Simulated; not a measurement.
## Is ReS (hypothetical, F-43m) stable when the ions move?

How do the phonons of ReS (hypothetical) change with temperature at fixed cell? The crystal structure is hypothetical: it was made by swapping elements on a known structure type.

Calculated with an electronic-structure code; DFT PBEsol, scalar-relativistic, plane waves, PAW.

This is a report of a sequence of runs, with most program output left out.

### Step 1. Starting point

It takes space group F-43m (No. 216, cubic). Conventional cell: a = 5.875 Å, b = 5.875 Å, c = 5.875 Å, α = 90.00°, β = 90.00°, γ = 90.00°. Nearest to Re lie 4 S at 2.54 Å. Nearest to S lie 4 Re at 2.54 Å. Farther neighbours and most contacts between anions are not listed.

### Step 2. Probe on a coarse mesh

A cheap single point shows whether the cell is a metal or an insulator and how far it is from rest; that sets the k-mesh and the occupations of what follows.

Contents of input.yaml:

```yaml
crystal:
  lattice:
    - [0.0, 2.93757, 2.93757]
    - [2.93757, 0.0, 2.93757]
    - [2.93757, 2.93757, 0.0]
  atoms:
    - { symbol: Re, position: [0.0, 0.0, 0.0] }
    - { symbol: S, position: [0.25, 0.25, 0.25] }
kpoints:
  mp_grid: { grid: [6, 6, 6] }
hamiltonian:
  xc: pbesol
scf:
  occupations: { method: gaussian, width: 0.1 }
output:
  forces: true
  stress: true
  eigenvalues: true
```

Run with:

```
dft run input.yaml --threads 8 --pin off --max-ram 16384MiB --backend cpu --events-out ev --progress --plain --runs-dir out
```

Elapsed: 0.95 s, on 8 threads of Arm Neoverse V1, shared host; peak memory 0.33 GiB.

This run has no spin polarisation although its electron count is odd.

Numbers from this step:

| Item | Value |
| --- | --- |
| pressure | -29.98 GPa |
| volume per atom | 25.35 Å³ |
| gap on the k-mesh | 0 eV |

The start is under -30 GPa at this level and looks like a metal on this mesh.

### Step 3. A loose first relaxation

The start is far from rest, so a relaxation with loose thresholds first brings it near the minimum.

Changes to input.yaml since step 2:

```diff
@@ -18 +18,6 @@
   eigenvalues: true
+relax:
+  adjacent_minimum: "off"
+  f_tol: 0.05
+  max_steps: 80
+  cell: { stress_tol: 0.5 }
```

Elapsed: 2 s, on 8 threads; peak memory 0.37 GiB; 10 s of CPU time.

The steps of the relaxation:

| step | energy less that of the first step (eV) | largest force component (eV/Å) | pressure (GPa) | volume (Å³) |
| --- | --- | --- | --- | --- |
| 1 | 0.0000 | 0.0000 | -29.98 | 50.70 |
| 2 | -1.2647 | 0.0000 | -26.09 | 43.64 |
| 3 | -2.0684 | 0.0000 | -11.56 | 37.27 |
| 4 | -2.1296 | 0.0000 | 8.67 | 33.40 |
| 5 | -2.1650 | 0.0000 | -0.14 | 34.80 |
| 6* | -2.1623 | 0.0000 | -0.18 | 34.80 |

Relaxation steps marked * repeat the geometry before them on a plane-wave basis chosen anew for their cell, so energy and pressure can jump there.

The run keeps the 24 symmetry operations that it works with, so distortions that break them were not tested.

| conventional cell, symmetrised | before | after | change |
| --- | --- | --- | --- |
| a (Å) | 5.875 | 5.183 | -11.8 % |
| b (Å) | 5.875 | 5.183 | -11.8 % |
| c (Å) | 5.875 | 5.183 | -11.8 % |
| volume (Å³/atom) | 25.35 | 17.40 | -31.4 % |

Final coordinates:

```xyz
2
Lattice="0.0000 2.5913 2.5913 2.5913 0.0000 2.5913 2.5913 2.5913 0.0000" Properties=species:S:1:pos:R:3 pbc="T T T"
Re    0.0000    0.0000    0.0000
S     1.2957    1.2957    1.2957
```

This step gave:

* pressure: -0.1752 GPa
* volume per atom: 17.40 Å³

The relaxation ends with a pressure of -0.18 GPa.

### Step 4. Finding the static equilibrium

The vibrations must be taken about the equilibrium of this functional, not about the starting cell, so the structure is relaxed.

Contents of input.yaml:

```yaml
crystal:
  lattice:
    - [0.0, 2.5913473037, 2.5913473037]
    - [2.5913473037, 0.0, 2.5913473037]
    - [2.5913473037, 2.5913473037, 0.0]
  atoms:
    - { symbol: Re, position: [0.0, 0.0, 0.0] }
    - { symbol: S, position: [0.25, 0.25, 0.25] }
kpoints:
  mp_grid: { grid: [14, 14, 14] }
hamiltonian:
  xc: pbesol
scf:
  occupations: { method: gaussian, width: 0.1 }
output:
  forces: true
  stress: true
  eigenvalues: true
  write_density: true
  write_potential: true
  elf: true
  volumetric_format: npy
relax:
  adjacent_minimum: "off"
  f_tol: 0.005
  max_steps: 80
  cell: { stress_tol: 0.05 }
```

Wall time 2.9 s (8 threads); peak memory 0.44 GiB; 19 s of CPU time.

Little changed from the start: no atom moved by 0.005 Å and no cell edge by 0.1 %.

Numbers from this step:

* pressure: -0.01548 GPa
* volume per atom: 17.42 Å³

Electrostatic potential energy in the ac plane of a cell with a along [110], b along [-110] and c along [001] of the cube at fractional y = 0.000, with atoms of Re and S within 0.2 Å of it. With pseudopotentials it is smooth inside the atoms' cores, unlike the true potential.

Ten even steps from '_' (-53 eV) to '@' (18 eV), each cell a mean:
```
__..++%%%%%%%%##::____..++%%%%%%%%##::__
::==####++++**##++--::==####++++**##++--
##%%%%++======##%%####%%%%++======##%%##
@@@@%%====++--**@@@@@@@@%%====++--**@@@@
@@@@%%**==--==%%@@@@@@@@%%**==--==%%@@@@
@@@@@@%%##**%%@@@@@@@@@@@@%%##**%%@@@@@@
@@@@@@@@@@@@@@@@@@@@@@@@@@@@@@@@@@@@@@@@
@@@@@@@@@@@@@@@@@@@@@@@@@@@@@@@@@@@@@@@@
@@@@@@@@@@@@@@@@@@@@@@@@@@@@@@@@@@@@@@@@
@@@@@@@@@@@@@@@@@@@@@@@@@@@@@@@@@@@@@@@@
%%@@@@@@@@@@@@@@@@%%%%@@@@@@@@@@@@@@@@%%
++**%%@@@@@@@@@@##++++**%%@@@@@@@@@@##++
__::**@@@@@@@@%%==..__::**@@@@@@@@%%==..
____++%%@@@@@@##::______++%%@@@@@@##::__
```
Columns run along a (7.3 Å; values clipped at the 3rd and 97th percentile), rows up along c (5.2 Å), edges of the conventional cell, whose origin can differ from the input's. Atoms in or near the plane, at fractional coordinates: Re at (0.50, 0.00), Re at (0.00, 0.00), S at (0.75, 0.75), S at (0.25, 0.75).

Valence density in the ac plane of a cell with a along [110], b along [-110] and c along [001] of the cube at fractional y = 0.000, with atoms of Re and S within 0.2 Å of it. It is the smooth field of the valence electrons, not physical close to the nuclei.

Ten even steps from '_' (0.0 e/Å³) to '@' (6.7 e/Å³), each cell a mean:
```
@@**::________..==%%@@**::________..==%%
++::..............==++::..............==
..__............__....__............__..
______..____....__________..____....____
______........____________........______
________....________________....________
________________________________________
________________________________________
________________________________________
________________________________________
________________________________________
::..______________::::..______________::
##==..__________::**##==..__________::**
@@##::________..++@@@@##::________..++@@
```
Columns run along a (7.3 Å), rows up along c (5.2 Å), edges of the conventional cell, whose origin can differ from the input's. Atoms in or near the plane, at fractional coordinates: Re at (0.50, 0.00), Re at (0.00, 0.00), S at (0.75, 0.75), S at (0.25, 0.75).

ELF in the ac plane of a cell with a along [110], b along [-110] and c along [001] of the cube at fractional y = 0.000, with atoms of Re and S within 0.2 Å of it. It is the smooth field of the valence electrons, not physical close to the nuclei.

Ten even steps from '_' (0.02) to '@' (0.81), each cell a mean:
```
####==++##%%**==**######==++##%%**==**##
%%++++@@@@%%@@**==##%%++++@@@@%%@@**==##
++==##@@++--%%@@++==++==##@@++--%%@@++==
--==%%%%::__**@@**----==%%%%::__**@@**--
..--**%%****####==::..--**%%****####==::
__..--##%%@@%%++::____..--##%%@@%%++::__
____..==++**++::________..==++**++::____
______..::--::..__________..::--::..____
______..........__________..........____
::................::::................::
--::............::----::............::--
**==............::++**==............::++
%%##--..::::....++%%%%##--..::::....++%%
++%%++::--==----####++%%++::--==----####
```
Columns run along a (7.3 Å), rows up along c (5.2 Å), edges of the conventional cell, whose origin can differ from the input's. Atoms in or near the plane, at fractional coordinates: Re at (0.50, 0.00), Re at (0.00, 0.00), S at (0.75, 0.75), S at (0.25, 0.75).

### Step 5. Relaxing to small residual forces and stress

The relaxation is repeated with tighter thresholds on force and stress, since phonons are sensitive to what is left; a change of mesh or smearing in the input moves the cell too.

Contents of input.yaml:

```yaml
crystal:
  lattice:
    - [0.0, 2.592151664, 2.592151664]
    - [2.592151664, 0.0, 2.592151664]
    - [2.592151664, 2.592151664, 0.0]
  atoms:
    - { symbol: Re, position: [0.0, 0.0, 0.0] }
    - { symbol: S, position: [0.25, 0.25, 0.25] }
kpoints:
  mp_grid: { grid: [14, 14, 14] }
hamiltonian:
  xc: pbesol
scf:
  occupations: { method: methfessel_paxton, width: 0.2 }
output:
  forces: true
  stress: true
  eigenvalues: true
relax:
  adjacent_minimum: "off"
  f_tol: 0.001
  max_steps: 60
  cell: { stress_tol: 0.01 }
```

Run time: 2.9 s. Hardware: 8 threads; peak memory 0.44 GiB.

Little changed from the start: no atom moved by 0.005 Å and no cell edge by 0.1 %.

This step gave:

```yaml
pressure: 0.004061 GPa
volume_per_atom: 17.41 Å³
```

The residual pressure is 0.0041 GPa, small enough for phonons.

### Step 6. An input with a fault

This input was changed on purpose, to see how the program answers.

Contents of input.yaml:

```yaml
crystal:
  lattice:
    - [0.0, 2.5919503667, 2.5919503667]
    - [2.5919503667, 0.0, 2.5919503667]
    - [2.5919503667, 2.5919503667, 0.0]
  atoms:
    - { symbol: Re, position: [0.0, 0.0, 0.0] }
    - { symbol: S, position: [0.25, 0.25, 0.25] }
kpoints:
  mp_grid: { grid: [10, 10, 10] }
hamiltonian:
  xc: pbesol
scf:
  occupations: { method: methfessel_paxton, width: 0.2 }
  max_iter: 60
output:
  eigenvalues: true
phonons:
  method: dfpt
  qmesh: [2, 2, 2]
  self_consistent: { temperatures: [300] }
```

It took 0.02 s on 8 threads; peak memory 0.031 GiB.

The run ended with an error.

The program's message: “Error: invalid value for `phonons.self_consistent`: set with method: dfpt — the frames of phonons at temperature are drawn about the supercell of the finite-displacement method, which dfpt does not bu …”

The fault put into the input: phonons at temperature asked of linear response.

### Step 7. Self-consistent phonons

Displacements are drawn from a Gaussian whose width depends on temperature, the forces on them update the Gaussian until it is self-consistent, and the free energy's curvature decides stability.

input.yaml, the sections that differ from step 6:

```yaml
kpoints:
  mp_grid: { grid: [8, 8, 8] }
scf:
  occupations: { method: methfessel_paxton, width: 0.2 }
output:
  stress: true
  eigenvalues: true
phonons:
  method: fd
  supercell: [2, 2, 2]
  temperatures: { t_max: 1000, t_step: 50 }
  qpath:
    path:
      - [[0.0, 0.0, 0.0], [-0.5, -0.5, 0.0], [-0.375, -0.375, 0.25]]
      - [[-0.375, 0.0, 0.375], [0.0, 0.0, 0.0], [0.0, 0.0, 0.5], [-0.5, -0.25, 0.25], [-0.5, -0.5, 0.0]]
    npoints: 10
  self_consistent:
    temperatures: [50.0, 200.0, 400.0, 800.0]
    max_frames: 96
    max_frequency_error: 3.0
  dielectric: false
  interpolated_qmesh: [13, 13, 13]
# crystal, hamiltonian: as in step 6
```

Wall time 30 min (8 threads); peak memory 2.3 GiB.

Numbers from this step:

* frames solved: 96
* pressure of the lattice at rest: -0.1797 GPa

50 K; each column in its own order of rank; one wavevector of each set of like ones; translations left out; no LO-TO term. Modes at 50K, by row:

| q1 | q2 | q3 | rank | harmonic (cm⁻¹) | gaussian (cm⁻¹) | gaussian error (cm⁻¹) | hessian (cm⁻¹) | hessian error (cm⁻¹) | path integral (cm⁻¹) | path integral error (cm⁻¹) |
| --- | --- | --- | --- | --- | --- | --- | --- | --- | --- | --- |
| 0 | 0 | 0 | 1 | 442.7 | 441.8 | 2.3 | 394.9 | 65.2 | - | - |
| 0 | 0 | 0 | 2 | 442.7 | 441.8 | 2.3 | 394.9 | 65.2 | - | - |
| 0 | 0 | 0 | 3 | 442.7 | 441.8 | 2.3 | 394.9 | 65.2 | - | - |
| 0 | 0 | 0.5 | 1 | -23.5 | 15.3 | 0.2 | 11.6 | 10.3 | - | - |
| 0 | 0 | 0.5 | 2 | -23.5 | 15.3 | 0.2 | 11.6 | 10.3 | - | - |
| 0 | 0 | 0.5 | 3 | 127.2 | 127.5 | 1.2 | 124.1 | 3.6 | - | - |
| 0 | 0 | 0.5 | 4 | 424 | 419.6 | 0.8 | 406.7 | 2.1 | - | - |
| 0 | 0 | 0.5 | 5 | 424 | 419.6 | 0.8 | 406.7 | 2.1 | - | - |
| 0 | 0 | 0.5 | 6 | 428.8 | 426.4 | 0.9 | 418.7 | 1.8 | - | - |
| 0 | 0.5 | 0.5 | 1 | 37.2 | 36.9 | 0.8 | 32.6 | 5 | - | - |
| 0 | 0.5 | 0.5 | 2 | 37.2 | 36.9 | 0.8 | 32.6 | 5 | - | - |
| 0 | 0.5 | 0.5 | 3 | 146.9 | 145.1 | 1.2 | 143.4 | 2.1 | - | - |
| 0 | 0.5 | 0.5 | 4 | 398.1 | 394.8 | 1 | 390.2 | 5.4 | - | - |
| 0 | 0.5 | 0.5 | 5 | 398.1 | 394.8 | 1 | 390.2 | 5.4 | - | - |
| 0 | 0.5 | 0.5 | 6 | 404.4 | 416.8 | 3.5 | 410.8 | 5.2 | - | - |

200 K; each column in its own order of rank; one wavevector of each set of like ones; translations left out; no LO-TO term. Modes at 200K, by row:

| q1 | q2 | q3 | rank | harmonic (cm⁻¹) | gaussian (cm⁻¹) | gaussian error (cm⁻¹) | hessian (cm⁻¹) | hessian error (cm⁻¹) | path integral (cm⁻¹) | path integral error (cm⁻¹) |
| --- | --- | --- | --- | --- | --- | --- | --- | --- | --- | --- |
| 0 | 0 | 0 | 1 | 442.7 | 433.7 | 1.9 | 391.5 | 5.8 | - | - |
| 0 | 0 | 0 | 2 | 442.7 | 433.7 | 1.9 | 391.5 | 5.8 | - | - |
| 0 | 0 | 0 | 3 | 442.7 | 433.7 | 1.9 | 391.5 | 5.8 | - | - |
| 0 | 0 | 0.5 | 1 | -23.5 | 24.1 | 0.3 | 19.9 | 1 | - | - |
| 0 | 0 | 0.5 | 2 | -23.5 | 24.1 | 0.3 | 19.9 | 1 | - | - |
| 0 | 0 | 0.5 | 3 | 127.2 | 125 | 1.3 | 119.1 | 3.3 | - | - |
| 0 | 0 | 0.5 | 4 | 424 | 411.5 | 1.3 | 392.3 | 2.8 | - | - |
| 0 | 0 | 0.5 | 5 | 424 | 411.5 | 1.3 | 392.3 | 2.8 | - | - |
| 0 | 0 | 0.5 | 6 | 428.8 | 421 | 2.1 | 408.7 | 4.7 | - | - |
| 0 | 0.5 | 0.5 | 1 | 37.2 | 37.2 | 0.6 | 27.6 | 1.9 | - | - |
| 0 | 0.5 | 0.5 | 2 | 37.2 | 37.2 | 0.6 | 27.6 | 1.9 | - | - |
| 0 | 0.5 | 0.5 | 3 | 146.9 | 141.3 | 0.9 | 137.6 | 1.6 | - | - |
| 0 | 0.5 | 0.5 | 4 | 398.1 | 390.7 | 1.6 | 383 | 2.1 | - | - |
| 0 | 0.5 | 0.5 | 5 | 398.1 | 390.7 | 1.6 | 383 | 2.1 | - | - |
| 0 | 0.5 | 0.5 | 6 | 404.4 | 422.4 | 1.4 | 414.1 | 3.3 | - | - |

400 K; each column in its own order of rank; one wavevector of each set of like ones; translations left out; no LO-TO term. Modes at 400K, by row:

| q1 | q2 | q3 | rank | harmonic (cm⁻¹) | gaussian (cm⁻¹) | gaussian error (cm⁻¹) | hessian (cm⁻¹) | hessian error (cm⁻¹) | path integral (cm⁻¹) | path integral error (cm⁻¹) |
| --- | --- | --- | --- | --- | --- | --- | --- | --- | --- | --- |
| 0 | 0 | 0 | 1 | 442.7 | 420.9 | 1.6 | 378.5 | 12.1 | - | - |
| 0 | 0 | 0 | 2 | 442.7 | 420.9 | 1.6 | 378.5 | 12.1 | - | - |
| 0 | 0 | 0 | 3 | 442.7 | 420.9 | 1.6 | 378.5 | 12.1 | - | - |
| 0 | 0 | 0.5 | 1 | -23.5 | 29.1 | 0.3 | 24.7 | 1.1 | - | - |
| 0 | 0 | 0.5 | 2 | -23.5 | 29.1 | 0.3 | 24.7 | 1.1 | - | - |
| 0 | 0 | 0.5 | 3 | 127.2 | 121.8 | 1.2 | 114.8 | 1.9 | - | - |
| 0 | 0 | 0.5 | 4 | 424 | 406.5 | 1.6 | 383.3 | 4.8 | - | - |
| 0 | 0 | 0.5 | 5 | 424 | 406.5 | 1.6 | 383.3 | 4.8 | - | - |
| 0 | 0 | 0.5 | 6 | 428.8 | 416.6 | 2.1 | 401.5 | 3.1 | - | - |
| 0 | 0.5 | 0.5 | 1 | 37.2 | 38.9 | 0.8 | 26.8 | 4.1 | - | - |
| 0 | 0.5 | 0.5 | 2 | 37.2 | 38.9 | 0.8 | 26.8 | 4.1 | - | - |
| 0 | 0.5 | 0.5 | 3 | 146.9 | 138.9 | 1.7 | 133.3 | 2.2 | - | - |
| 0 | 0.5 | 0.5 | 4 | 398.1 | 384.3 | 1.7 | 372.7 | 2.6 | - | - |
| 0 | 0.5 | 0.5 | 5 | 398.1 | 384.3 | 1.7 | 372.7 | 2.6 | - | - |
| 0 | 0.5 | 0.5 | 6 | 404.4 | 419.9 | 3.4 | 408 | 4.5 | - | - |

800 K; each column in its own order of rank; one wavevector of each set of like ones; translations left out; no LO-TO term. Modes at 800K, by row:

| q1 | q2 | q3 | rank | harmonic (cm⁻¹) | gaussian (cm⁻¹) | gaussian error (cm⁻¹) | hessian (cm⁻¹) | hessian error (cm⁻¹) | path integral (cm⁻¹) | path integral error (cm⁻¹) |
| --- | --- | --- | --- | --- | --- | --- | --- | --- | --- | --- |
| 0 | 0 | 0 | 1 | 442.7 | 410.5 | 4.2 | 362.6 | 16 | - | - |
| 0 | 0 | 0 | 2 | 442.7 | 410.5 | 4.2 | 362.6 | 16 | - | - |
| 0 | 0 | 0 | 3 | 442.7 | 410.5 | 4.2 | 362.6 | 16 | - | - |
| 0 | 0 | 0.5 | 1 | -23.5 | 33.6 | 0.7 | 27.6 | 2.4 | - | - |
| 0 | 0 | 0.5 | 2 | -23.5 | 33.6 | 0.7 | 27.6 | 2.4 | - | - |
| 0 | 0 | 0.5 | 3 | 127.2 | 117.9 | 7.4 | 106.4 | 11 | - | - |
| 0 | 0 | 0.5 | 4 | 424 | 395.6 | 3.9 | 362.6 | 10.1 | - | - |
| 0 | 0 | 0.5 | 5 | 424 | 395.6 | 3.9 | 362.6 | 10.1 | - | - |
| 0 | 0 | 0.5 | 6 | 428.8 | 406.9 | 6.2 | 379.1 | 12.3 | - | - |
| 0 | 0.5 | 0.5 | 1 | 37.2 | 40.3 | 2.6 | 23.6 | 12.6 | - | - |
| 0 | 0.5 | 0.5 | 2 | 37.2 | 40.3 | 2.6 | 23.6 | 12.6 | - | - |
| 0 | 0.5 | 0.5 | 3 | 146.9 | 132.4 | 6.9 | 121.6 | 9.7 | - | - |
| 0 | 0.5 | 0.5 | 4 | 398.1 | 378.7 | 2.2 | 357.8 | 5.9 | - | - |
| 0 | 0.5 | 0.5 | 5 | 398.1 | 378.7 | 2.2 | 357.8 | 5.9 | - | - |
| 0 | 0.5 | 0.5 | 6 | 404.4 | 413.9 | 6.7 | 390.7 | 11.3 | - | - |

By temperature, by row:

| T (K) | verdict | pressure (GPa) | error (GPa) | vibrational free energy (eV/cell) | entropy (J/mol-cell/K) | free energy beyond the Gaussian (eV/cell) | mean-square displacement of the first Re, sum over three axes, rings (Å²) | rings doubtful |
| --- | --- | --- | --- | --- | --- | --- | --- | --- |
| 50 | undecided | -0.8676 | 0.039 | 0.07863 | 22.14 | - | - | - |
| 200 | stable | -1.933 | 0.1 | 0.01999 | 50.66 | - | - | - |
| 400 | stable | -2.696 | 0.11 | -0.1124 | 76.13 | - | - | - |
| 800 | undecided | -3.377 | 0.46 | -0.4971 | 106.3 | - | - | - |

Table of lowest frequency on the supercell's wavevectors (translations apart) by temperature:

| temperature (K) | harmonic (cm⁻¹) | gaussian (cm⁻¹) | hessian (cm⁻¹) |
| --- | --- | --- | --- |
| 50 | -23.5 | 15.2 | 11.6 |
| 200 | -23.5 | 24.1 | 19.9 |
| 400 | -23.5 | 29.1 | 24.6 |
| 800 | -23.5 | 33.6 | 23.6 |

Free-energy Hessian at 800 K, interpolated by phonopy, no LO-TO term. The phonon branches at the labelled points (cm⁻¹):

| point | branch 1 | branch 2 | branch 3 | branch 4 | branch 5 | branch 6 |
| --- | --- | --- | --- | --- | --- | --- |
| Γ | 0 | 0 | 0 | 363 | 363 | 363 |
| halfway | 17 | 17 | 92 | 360 | 360 | 376 |
| X | 24 | 24 | 122 | 358 | 358 | 391 |
| halfway | 25 | 25 | 124 | 358 | 358 | 389 |
| U | 27 | 30 | 127 | 360 | 360 | 385 |
| jump to K | 27 | 30 | 127 | 360 | 360 | 385 |
| halfway | 20 | 24 | 94 | 361 | 363 | 374 |
| Γ | 0 | 0 | 0 | 363 | 363 | 363 |
| halfway | 20 | 20 | 79 | 363 | 363 | 370 |
| L | 28 | 28 | 106 | 363 | 363 | 379 |
| halfway | -6 | 42 | 120 | 361 | 362 | 381 |
| W | -38 | 57 | 130 | 358 | 362 | 384 |
| halfway | -22 | 44 | 126 | 358 | 360 | 388 |
| X | 24 | 24 | 122 | 358 | 358 | 391 |

The lowest frequency on the supercell's wavevectors (translations apart) is 24.1 cm⁻¹ at 200 K (gaussian); 19.9 cm⁻¹ at 200 K (hessian). The highest branch reaches 391 cm⁻¹ on this path, at X.

### Step 8. Summary of results

```
50 K  : undecided; softest mode 11.6 cm⁻¹ (harmonic -23.5); pressure -0.868 GPa
200 K : stable; softest mode 19.9 cm⁻¹ (harmonic -23.5); pressure -1.93 GPa
400 K : stable; softest mode 24.6 cm⁻¹ (harmonic -23.5); pressure -2.70 GPa
800 K : undecided; softest mode 23.6 cm⁻¹ (harmonic -23.5); pressure -3.38 GPa
```

At fixed cell ReS (hypothetical) is judged undecided at 50 K, stable at 200 K, stable at 400 K and undecided at 800 K. The harmonic crystal is unstable (lowest mode 23i cm⁻¹). Thermal and zero-point motion stabilise it at 200 and 400 K. The free-energy curvature lies below the Gaussian's frequency because the cubic (bubble) term lowers it; of these two only the curvature can turn negative. At 800 K the largest relative shift among harmonically stable modes above 20 cm⁻¹ that exceeds three times its error is at q = (0, 0, 0): 443 cm⁻¹ becomes 363 ± 16 cm⁻¹, matching modes by rank. The pressure column includes -0.18 GPa of the lattice at rest on the supercell's coarser k-mesh; in the Gaussian the ions' motion adds -3.20 GPa at 800 K, from the supercell's own modes alone. The run ended at its frame limit. At 800 K the errors stayed above their target. The path-integral sampling failed its own checks at 50, 200, 400 and 800 K, so those columns are empty. The cell is held fixed, the 16-atom supercell samples only its own wavevectors, and linewidths are not included; the verdicts are statistical. The PAW files were made for PBE and are used here under another functional, for which the program regenerates the frozen cores. The cell has an odd number of electrons and the run has no spin polarisation, so it is forced to be a metal; the real compound may order or distort.

[Logs are printed without paths, hosts, clocks, repeated set-up lines and the standing remarks that a program may print on its own settings, such as how far it seeks lower states.]

[Hosts, paths, dates, database ids (printed as entryN), source tags and the programs' standing remarks are cut or masked in the printed files.]

[A step with changed settings may run another functional than the one named; its input shows which.]
